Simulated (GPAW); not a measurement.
## H/Al(100): work function by functional and basis

Wanted: work functions and dipole of H/Al(100), with the cost of each level.

Calculated with GPAW 26.7.0; GPAW, PAW setups; slab in vacuum, relaxation, in the first sound run; inputs show where later runs differ.

Most raw output is cut from this account.

## Step 1: The structure

The cell holds 5 atoms: 4 Al and 1 H. Cell: a = 2.864 Å, b = 2.864 Å, c = 20.585 Å, α = 90.0°, β = 90.0°, γ = 90.0°. Vacuum lies along c.

## Step 2: Relaxation

Forces are removed first; all later runs use this geometry. The lowest 2 atoms are held at bulk positions and keep their forces.

File run.py:

```python
import json
import numpy as np
from ase import Atoms
from ase.constraints import FixAtoms
from ase.optimize import BFGS
from gpaw import GPAW, PW

slab = Atoms(
    ['Al', 'Al', 'Al', 'Al', 'H'],
    positions=[
        [1.43189, 1.43189, 7.00000],
        [0.00000, 0.00000, 9.02500],
        [1.43189, 1.43189, 11.05000],
        [0.00000, 0.00000, 13.07500],
        [1.43189, 0.00000, 13.58499]],
    cell=[[2.86378, 0.0, 0.0], [0.0, 2.86378, 0.0], [0.0, 0.0, 20.58499]],
    pbc=[True, True, False])

slab.calc = GPAW(mode=PW(500), xc='PBE', kpts={'size': (11, 11, 1), 'gamma': True},
                 occupations={'name': 'fermi-dirac', 'width': 0.1}, nbands='200%',
                 convergence={'density': 1e-05}, maxiter=200,
                 poissonsolver={'dipolelayer': 'xy'},
                 symmetry={'tolerance': 1e-3, 'extra_ids': [1, 1, 0, 0, 0]}, txt='slab.txt')
result = {}
slab.set_constraint(FixAtoms([0, 1]))
path = []
opt = BFGS(slab, maxstep=0.2)
opt.attach(lambda: path.append((slab.get_potential_energy(), slab.positions.tolist(), slab.get_forces().tolist())))
result['relaxed'] = bool(opt.run(fmax=0.03, steps=40))
result['path'] = path
energy = slab.get_potential_energy()
fermi = slab.calc.get_fermi_level()
v = slab.calc.get_electrostatic_potential().mean((0, 1)) - fermi
n = slab.calc.get_pseudo_density().mean((0, 1))
L = slab.cell[2, 2]
z = np.arange(len(v)) * L / len(v)
low, high = slab.positions[:, 2].min(), slab.positions[:, 2].max()
below, above = np.interp([low - 4.8, high + 4.8], z, v)
slopes = [np.interp(x, z, np.gradient(v, z)) for x in (low - 4.8, high + 4.8)]
eps = np.array([[slab.calc.get_eigenvalues(k, s) for k in range(len(slab.calc.get_ibz_k_points()))]
                for s in range(slab.calc.get_number_of_spins())]) - fermi
top, bottom = eps[eps < 0].max(), eps[eps > 0].min()
dipole = slab.get_dipole_moment()[2]
print(f'energy {energy:.4f} eV, Fermi level {fermi:.4f} eV, dipole {dipole:.5f} e A')
print(f'potential 4.8 A off the faces, from the Fermi level: lower {below:.4f} eV, upper {above:.4f} eV')
print(f'slope of the potential there: lower {slopes[0]:.5f}, upper {slopes[1]:.5f} eV/A')
print(f'nearest levels on the mesh: {top:.4f} and {bottom:.4f} eV')
print('magnetic moment', round(slab.get_magnetic_moment(), 3))
result.update(energy=energy, fermi=fermi, dipole=dipole, below=below, above=above, slopes=slopes, edges=[top, bottom],
              z=z.tolist(), v=v.tolist(), n=n.tolist(), positions=slab.positions.tolist(),
              forces=slab.get_forces(apply_constraint=False).tolist(), moments=slab.get_magnetic_moments().tolist())
json.dump(result, open('result.json', 'w'))
```

Started as:

```console
OMP_NUM_THREADS=1 OPENBLAS_NUM_THREADS=1 python run.py
```

Wall time 6.4 min (1 thread of Arm Neoverse V2, shared host); peak memory 0.23 GiB.

Step by step:

| step | energy less that of the first step (eV) | largest force (eV/Å) |
| --- | --- | --- |
| 1 | 0.0000 | 2.5383 |
| 2 | -0.1552 | 2.4161 |
| 3 | -0.7056 | 0.8567 |
| 4 | -0.7478 | 0.5538 |
| 5 | -0.7556 | 0.4508 |
| 6 | -0.7806 | 0.1940 |
| 7 | -0.7825 | 0.1604 |
| 8 | -0.7840 | 0.2067 |
| 9 | -0.7872 | 0.2592 |
| 10 | -0.7934 | 0.2890 |
| 11 | -0.8022 | 0.2507 |
| 12 | -0.8097 | 0.1422 |
| 13 | -0.8124 | 0.0395 |
| 14 | -0.8127 | 0.0036 |

The atoms that moved most (Å):

| atom | dx | dy | dz | length |
| --- | --- | --- | --- | --- |
| H5 | 0.000 | 0.000 | 0.555 | 0.555 |
| Al4 | 0.000 | 0.000 | -0.022 | 0.022 |

The relaxed structure:

```xyz
5
Lattice="2.8638 0.0000 0.0000 0.0000 2.8638 0.0000 0.0000 0.0000 20.5850" Properties=species:S:1:pos:R:3
Al    1.4319    1.4319    7.0000
Al    0.0000    0.0000    9.0250
Al    1.4319    1.4319   11.0468
Al    0.0000    0.0000   13.0530
H     1.4319    0.0000   14.1400
```

This step gave:

- dipole along the normal: 0.003643 e·Å
- levels nearest the Fermi level on the mesh: -0.008348, 0.004111 eV from the Fermi level
- upper work function: 4.120 eV
- lower work function: 4.204 eV

Table of electrostatic potential energy of an electron (without an applied field's), less the Fermi level, planar mean by z:

| z (Å) | electrostatic potential energy of an electron (without an applied field's), less the Fermi level, planar mean (eV) |
| --- | --- |
| 0.0 | 4.16 |
| 0.5 | 4.20 |
| 1.0 | 4.20 |
| 1.5 | 4.20 |
| 2.0 | 4.20 |
| 2.5 | 4.20 |
| 3.0 | 4.20 |
| 3.5 | 4.20 |
| 4.0 | 4.18 |
| 4.5 | 4.12 |
| 5.0 | 3.89 |
| 5.5 | 3.10 |
| 6.0 | 0.560 |
| 6.5 | -6.13 |
| 7.0 | -13.2 |
| 7.5 | -6.56 |
| 8.0 | -2.02 |
| 8.5 | -6.19 |
| 9.0 | -13.4 |
| 9.5 | -7.12 |
| 10.0 | -2.07 |
| 10.5 | -5.86 |
| 11.0 | -13.4 |
| 11.5 | -7.53 |
| 12.0 | -2.19 |
| 12.5 | -5.86 |
| 13.0 | -13.5 |
| 13.5 | -7.68 |
| 14.0 | -2.22 |
| 14.5 | 1.69 |
| 15.0 | 3.57 |
| 15.5 | 4.00 |
| 16.0 | 4.09 |
| 16.5 | 4.11 |
| 17.0 | 4.12 |
| 17.5 | 4.12 |
| 18.0 | 4.12 |
| 18.5 | 4.12 |
| 19.0 | 4.12 |
| 19.5 | 4.12 |
| 20.0 | 4.12 |

The pseudo valence density, planar mean by z:

| z (Å) | pseudo valence density, planar mean (e/Å³) |
| --- | --- |
| 0.00 | 0 |
| 0.57 | 0 |
| 1.14 | 3.9e-7 |
| 1.72 | 1.8e-6 |
| 2.29 | 8.8e-6 |
| 2.67 | 2.5e-5 |
| 3.24 | 1.2e-4 |
| 3.81 | 5.3e-4 |
| 4.38 | 0.00235 |
| 4.96 | 0.0100 |
| 5.53 | 0.0381 |
| 6.10 | 0.107 |
| 6.67 | 0.158 |
| 7.24 | 0.162 |
| 7.62 | 0.198 |
| 8.20 | 0.198 |
| 8.77 | 0.166 |
| 9.34 | 0.173 |
| 9.91 | 0.199 |
| 10.48 | 0.201 |
| 11.05 | 0.128 |
| 11.63 | 0.201 |
| 12.20 | 0.206 |
| 12.77 | 0.167 |
| 13.15 | 0.131 |
| 13.72 | 0.214 |
| 14.30 | 0.171 |
| 14.87 | 0.0403 |
| 15.44 | 0.00728 |
| 16.01 | 0.00128 |
| 16.58 | 2.3e-4 |
| 17.15 | 4.1e-5 |
| 17.73 | 7.8e-6 |
| 18.11 | 2.7e-6 |
| 18.68 | 4.2e-7 |
| 19.25 | 0 |
| 19.82 | 0 |
| 20.39 | 0 |

The relaxation lowered the energy of the cell by 0.813 eV (energies extrapolated to zero smearing; the optimiser's log prints free energies). The largest force left on a free atom is 0.0036 eV/Å.

## Step 3: The slab's potential

With the geometry fixed, the planar mean of the potential gives the vacuum level on each side.

This step: GPAW, PAW setups; slab in vacuum (GPAW 26.7.0).

Changes to run.py since step 2:

```diff
@@ -3,4 +3,2 @@
 from ase import Atoms
-from ase.constraints import FixAtoms
-from ase.optimize import BFGS
 from gpaw import GPAW, PW
@@ -12,5 +10,5 @@
         [0.00000, 0.00000, 9.02500],
-        [1.43189, 1.43189, 11.05000],
-        [0.00000, 0.00000, 13.07500],
-        [1.43189, 0.00000, 13.58499]],
+        [1.43189, 1.43189, 11.04676],
+        [-0.00000, 0.00000, 13.05301],
+        [1.43189, -0.00000, 14.13996]],
     cell=[[2.86378, 0.0, 0.0], [0.0, 2.86378, 0.0], [0.0, 0.0, 20.58499]],
@@ -22,10 +20,4 @@
                  poissonsolver={'dipolelayer': 'xy'},
-                 symmetry={'tolerance': 1e-3, 'extra_ids': [1, 1, 0, 0, 0]}, txt='slab.txt')
+                 symmetry={'tolerance': 1e-3}, txt='slab.txt')
 result = {}
-slab.set_constraint(FixAtoms([0, 1]))
-path = []
-opt = BFGS(slab, maxstep=0.2)
-opt.attach(lambda: path.append((slab.get_potential_energy(), slab.positions.tolist(), slab.get_forces().tolist())))
-result['relaxed'] = bool(opt.run(fmax=0.03, steps=40))
-result['path'] = path
 energy = slab.get_potential_energy()
```

Wall time 35 s (1 thread); peak memory 0.22 GiB.

This step gave:

```
dipole along the normal                    : 0.003647 e·Å
levels nearest the Fermi level on the mesh : -0.008349, 0.004112 eV from the Fermi level
```

The electrostatic potential energy of an electron (without an applied field's), less the Fermi level, planar mean by z:

(Unchanged from step 2.)

The pseudo valence density, planar mean oscillates, so the rows of the table below give means over windows of 1.91 Å about each position, cut where the curve ends. Its maxima inside the range that stand out by 2 % of the span (Å: e/Å³): 6.5: 0.159, 8.4: 0.201, 10.3: 0.202, 12.2: 0.206, 13.9: 0.223. Its minima: 7.1: 0.131, 9.0: 0.133, 11.1: 0.128, 13.0: 0.130.

Table of pseudo valence density, planar mean by z; means over each step:

z (Å), pseudo valence density, planar mean (e/Å³) and a bar:
```
     0.95      0.000 
     2.86      0.000 
     4.77      0.014 ##
     6.68      0.140 #######################
     8.59      0.179 ##############################
    10.50      0.180 ##############################
    12.41      0.182 ##############################
    14.32      0.133 ######################
    16.23      0.002 
    18.14      0.000
```

The potential is flat to 6.2e-4 eV/Å where it is read, so the vacuum is wide enough.

## Step 4: Self-consistent run: xc = "RPBE"

The same geometry under RPBE, to see how far the functional moves the levels against the vacuum.

Changes to run.py since step 3:

```diff
@@ -16,3 +16,3 @@
 
-slab.calc = GPAW(mode=PW(500), xc='PBE', kpts={'size': (11, 11, 1), 'gamma': True},
+slab.calc = GPAW(mode=PW(500), xc='RPBE', kpts={'size': (11, 11, 1), 'gamma': True},
                  occupations={'name': 'fermi-dirac', 'width': 0.1}, nbands='200%',
```

Wall time 36 s (1 thread); peak memory 0.22 GiB.

This step gave:

- dipole along the normal: 0.004791 e·Å
- levels nearest the Fermi level on the mesh: -0.009351, 0.002230 eV from the Fermi level
- upper work function: 4.029 eV
- lower work function: 4.138 eV

The electrostatic potential energy of an electron (without an applied field's), less the Fermi level, planar mean oscillates, so the rows of the table below give means over windows of 1 Å about each position, cut where the curve ends. Its maxima inside the range that stand out by 2 % of the span (Å: eV): 8.0: -2.10, 10.0: -2.15, 12.0: -2.26. Its minima: 7.0: -13.3, 9.1: -13.6, 11.1: -13.7, 13.1: -13.8.

The electrostatic potential energy of an electron (without an applied field's), less the Fermi level, planar mean by z; means over each step:

| z (Å) | electrostatic potential energy of an electron (without an applied field's), less the Fermi level, planar mean (eV) |
| --- | --- |
| 0 | 4.12 |
| 1 | 4.14 |
| 2 | 4.14 |
| 3 | 4.14 |
| 4 | 4.11 |
| 5 | 3.73 |
| 6 | -0.226 |
| 7 | -10.6 |
| 8 | -3.63 |
| 9 | -10.8 |
| 10 | -3.70 |
| 11 | -10.8 |
| 12 | -3.86 |
| 13 | -10.9 |
| 14 | -2.48 |
| 15 | 3.26 |
| 16 | 3.99 |
| 17 | 4.03 |
| 18 | 4.03 |
| 19 | 4.03 |
| 20 | 4.03 |

The pseudo valence density, planar mean oscillates, so the rows of the table below give means over windows of 1.91 Å about each position, cut where the curve ends. Its maxima inside the range that stand out by 2 % of the span (Å: e/Å³): 6.5: 0.159, 8.4: 0.200, 10.3: 0.203, 12.2: 0.206, 13.9: 0.223. Its minima: 7.1: 0.131, 9.0: 0.134, 11.1: 0.128, 13.0: 0.130.

Pseudo valence density, planar mean against z; means over each step:

| z (Å) | pseudo valence density, planar mean (e/Å³) |
| --- | --- |
| 0.95 | 6.7e-7 |
| 2.86 | 1.1e-4 |
| 4.77 | 0.0136 |
| 6.68 | 0.140 |
| 8.59 | 0.179 |
| 10.50 | 0.180 |
| 12.41 | 0.182 |
| 14.32 | 0.133 |
| 16.23 | 0.00210 |
| 18.14 | 7.4e-6 |

Force by atom:

| atom | x (eV/Å) | y (eV/Å) | z (eV/Å) | size |
| --- | --- | --- | --- | --- |
| Al1 | 0.000 | 0.000 | -0.102 | 0.102 |
| Al2 | 0.000 | 0.000 | 0.030 | 0.030 |
| Al3 | 0.000 | 0.000 | 0.002 | 0.002 |
| Al4 | 0.000 | 0.000 | 0.012 | 0.012 |
| H5 | 0.000 | 0.000 | 0.057 | 0.057 |

The upper face's work function is 4.029 eV, against 4.120 eV in the first plane-wave PBE run at this geometry.

## Step 5: OptPBE vdW: xc = "optPBE-vdW"

The same geometry under optPBE-vdW, to see how far the functional moves the levels against the vacuum (the van der Waals functionals take revPBE setups).

Changes to run.py since step 4:

```diff
@@ -16,3 +16,3 @@
 
-slab.calc = GPAW(mode=PW(500), xc='RPBE', kpts={'size': (11, 11, 1), 'gamma': True},
+slab.calc = GPAW(mode=PW(500), xc='optPBE-vdW', kpts={'size': (11, 11, 1), 'gamma': True},
                  occupations={'name': 'fermi-dirac', 'width': 0.1}, nbands='200%',
```

Wall time 48 s (1 thread); peak memory 0.35 GiB.

This step gave:

* dipole along the normal: 0.002788 e·Å
* levels nearest the Fermi level on the mesh: -0.01105, 0.005987 eV from the Fermi level
* upper work function: 4.249 eV
* lower work function: 4.314 eV

Table of electrostatic potential energy of an electron (without an applied field's), less the Fermi level, planar mean by z:

| z (Å) | electrostatic potential energy of an electron (without an applied field's), less the Fermi level, planar mean (eV) |
| --- | --- |
| 0.0 | 4.28 |
| 0.5 | 4.31 |
| 1.0 | 4.31 |
| 1.5 | 4.31 |
| 2.0 | 4.31 |
| 2.5 | 4.31 |
| 3.0 | 4.31 |
| 3.5 | 4.31 |
| 4.0 | 4.28 |
| 4.5 | 4.21 |
| 5.0 | 3.96 |
| 5.5 | 3.13 |
| 6.0 | 0.563 |
| 6.5 | -6.13 |
| 7.0 | -13.2 |
| 7.5 | -6.61 |
| 8.0 | -2.07 |
| 8.5 | -6.24 |
| 9.0 | -13.4 |
| 9.5 | -7.16 |
| 10.0 | -2.11 |
| 10.5 | -5.90 |
| 11.0 | -13.4 |
| 11.5 | -7.58 |
| 12.0 | -2.24 |
| 12.5 | -5.90 |
| 13.0 | -13.6 |
| 13.5 | -7.75 |
| 14.0 | -2.23 |
| 14.5 | 1.74 |
| 15.0 | 3.65 |
| 15.5 | 4.11 |
| 16.0 | 4.21 |
| 16.5 | 4.24 |
| 17.0 | 4.25 |
| 17.5 | 4.25 |
| 18.0 | 4.25 |
| 18.5 | 4.25 |
| 19.0 | 4.25 |
| 19.5 | 4.25 |
| 20.0 | 4.25 |

The upper face's work function is 4.249 eV, against 4.120 eV in the first plane-wave PBE run at this geometry.

## Step 6: Self-consistent run: xc = "revPBE"

The same geometry under revPBE, to see how far the functional moves the levels against the vacuum.

Changes to run.py since step 5:

```diff
@@ -16,3 +16,3 @@
 
-slab.calc = GPAW(mode=PW(500), xc='optPBE-vdW', kpts={'size': (11, 11, 1), 'gamma': True},
+slab.calc = GPAW(mode=PW(500), xc='revPBE', kpts={'size': (11, 11, 1), 'gamma': True},
                  occupations={'name': 'fermi-dirac', 'width': 0.1}, nbands='200%',
```

Wall time 36 s (1 thread); peak memory 0.22 GiB.

This step gave:

```yaml
dipole_along_the_normal: 0.004870 e·Å
levels_nearest_the_fermi_level_on_the_mesh: -0.009083, 0.004045 eV from the Fermi level
upper_work_function: 4.029 eV
lower_work_function: 4.140 eV
```

The electrostatic potential energy of an electron (without an applied field's), less the Fermi level, planar mean oscillates, so the rows of the table below give means over windows of 1 Å about each position, cut where the curve ends. Its maxima inside the range that stand out by 2 % of the span (Å: eV): 8.0: -2.08, 10.0: -2.13, 12.0: -2.24. Its minima: 7.0: -13.3, 9.1: -13.6, 11.1: -13.7, 13.1: -13.8.

Table of electrostatic potential energy of an electron (without an applied field's), less the Fermi level, planar mean by z; means over each step:

z (Å), electrostatic potential energy of an electron (without an applied field's), less the Fermi level, planar mean (eV) and a bar from the least value:
```
        0        4.1 ##############################
        1        4.1 ##############################
        2        4.1 ##############################
        3        4.1 ##############################
        4        4.1 ##############################
        5        3.7 #############################
        6       -0.2 #####################
        7      -10.6 #
        8       -3.6 ###############
        9      -10.8 
       10       -3.7 ##############
       11      -10.8 
       12       -3.8 ##############
       13      -10.9 
       14       -2.5 #################
       15        3.3 ############################
       16        4.0 ##############################
       17        4.0 ##############################
       18        4.0 ##############################
       19        4.0 ##############################
       20        4.0 ##############################
```

The upper face's work function is 4.029 eV, against 4.120 eV in the first plane-wave PBE run at this geometry.

## Step 7: Self-consistent run: xc = "LDA"

The same geometry under LDA, to see how far the functional moves the levels against the vacuum.

Changes to run.py since step 6:

```diff
@@ -16,3 +16,3 @@
 
-slab.calc = GPAW(mode=PW(500), xc='revPBE', kpts={'size': (11, 11, 1), 'gamma': True},
+slab.calc = GPAW(mode=PW(500), xc='LDA', kpts={'size': (11, 11, 1), 'gamma': True},
                  occupations={'name': 'fermi-dirac', 'width': 0.1}, nbands='200%',
```

Wall time 34 s (1 thread); peak memory 0.22 GiB.

Numbers from this step:

```yaml
dipole_along_the_normal: 0.001869 e·Å
levels_nearest_the_fermi_level_on_the_mesh: -2.12e-4, 0.01875 eV from the Fermi level
upper_work_function: 4.313 eV
lower_work_function: 4.357 eV
```

The upper face's work function is 4.313 eV, against 4.120 eV in the first plane-wave PBE run at this geometry.

## Step 8: Self-consistent run: xc = "vdW-DF2"

The same geometry under vdW-DF2, to see how far the functional moves the levels against the vacuum (the van der Waals functionals take revPBE setups).

Changes to run.py since step 7:

```diff
@@ -16,3 +16,3 @@
 
-slab.calc = GPAW(mode=PW(500), xc='LDA', kpts={'size': (11, 11, 1), 'gamma': True},
+slab.calc = GPAW(mode=PW(500), xc='vdW-DF2', kpts={'size': (11, 11, 1), 'gamma': True},
                  occupations={'name': 'fermi-dirac', 'width': 0.1}, nbands='200%',
```

Wall time 67 s (1 thread); peak memory 0.35 GiB.

Numbers from this step:

* dipole along the normal: -0.001969 e·Å
* levels nearest the Fermi level on the mesh: -0.001951, 0.02233 eV from the Fermi level
* upper work function: 4.370 eV
* lower work function: 4.330 eV

(Part 1 of 2 ends here.)

[Logs are printed without paths, hosts, clocks, repeated set-up lines and the standing remarks that a program may print on its own settings, such as how far it seeks lower states.]

[Hosts, paths, dates, database ids (printed as entryN), source tags and the programs' standing remarks are cut or masked in the printed files.]
